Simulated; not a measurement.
Records of electronic-structure calculations.

```
! title: Simulated STM of Pt(110) with every third atom of each close-packed row removed
! method: plane-wave DFT, PBE-D3(BJ), built-in PAW; Tersoff-Hamann images (and 1 further level or step)
! program: unnamed code
! settings of one run: cutoff 420 eV, 16×8×1 k-mesh, Fermi-Dirac occupations, smearing width 0.05 eV, surface Pt(110) with every third atom of each close-packed row removed, biases (-0.2, -0.7, -1.5, 0.2, 0.7, 1.5) V, heights (3.5) Å, PAW set soft 2
! cost: 4 runs, 19 min in all on 4 threads of Arm Neoverse V2, shared host (the runs of this entry)
! notes: The program’s warnings: xc potential rough in thin density. The in-plane cell was held at the value typed in, not relaxed. Spin-orbit coupling is left out, which matters for the bands of elements this heavy.
! work function: 5.08 eV
! filled states, sample bias -0.2 V, setpoint the mean density at 3.5 Å: corrugation 1.6 Å, highest over Pt
! filled states, sample bias -0.7 V, setpoint the mean density at 3.5 Å: corrugation 1.2 Å, highest over Pt
! filled states, sample bias -1.5 V, setpoint the mean density at 3.5 Å: corrugation 0.83 Å, highest over Pt
! empty states, sample bias +0.2 V, setpoint the mean density at 3.5 Å: corrugation 1.2 Å, highest over Pt
! empty states, sample bias +0.7 V, setpoint the mean density at 3.5 Å: corrugation 1.0 Å, highest over Pt
! empty states, sample bias +1.5 V, setpoint the mean density at 3.5 Å: corrugation 0.94 Å, highest over Pt
CELL_PARAMETERS angstrom
3.92000 0.00000 0.00000
0.00000 8.31558 0.00000
0.00000 0.00000 22.54372
ATOMIC_POSITIONS crystal
Pt 0.00000 0.00000 0.37705
Pt 0.00000 0.33333 0.37705
Pt 0.00000 0.66667 0.37705
Pt 0.50000 0.16667 0.43852
Pt 0.50000 0.50000 0.43852
Pt 0.50000 0.83333 0.43852
Pt 0.00000 0.99730 0.49834
Pt 0.00000 0.33603 0.49834
Pt 0.00000 0.66667 0.50671
Pt 0.50000 0.16667 0.56395
Pt 0.50000 0.50783 0.56812
Pt 0.50000 0.82550 0.56812
Pt 0.00000 0.99778 0.61596
Pt 0.00000 0.33555 0.61596
```

[Logs are printed without paths, hosts, clocks, repeated set-up lines and the standing remarks that a program may print on its own settings, such as how far it seeks lower states.]

[Hosts, paths, dates, database ids (printed as entryN), source tags and the programs' standing remarks are cut or masked in the printed files.]
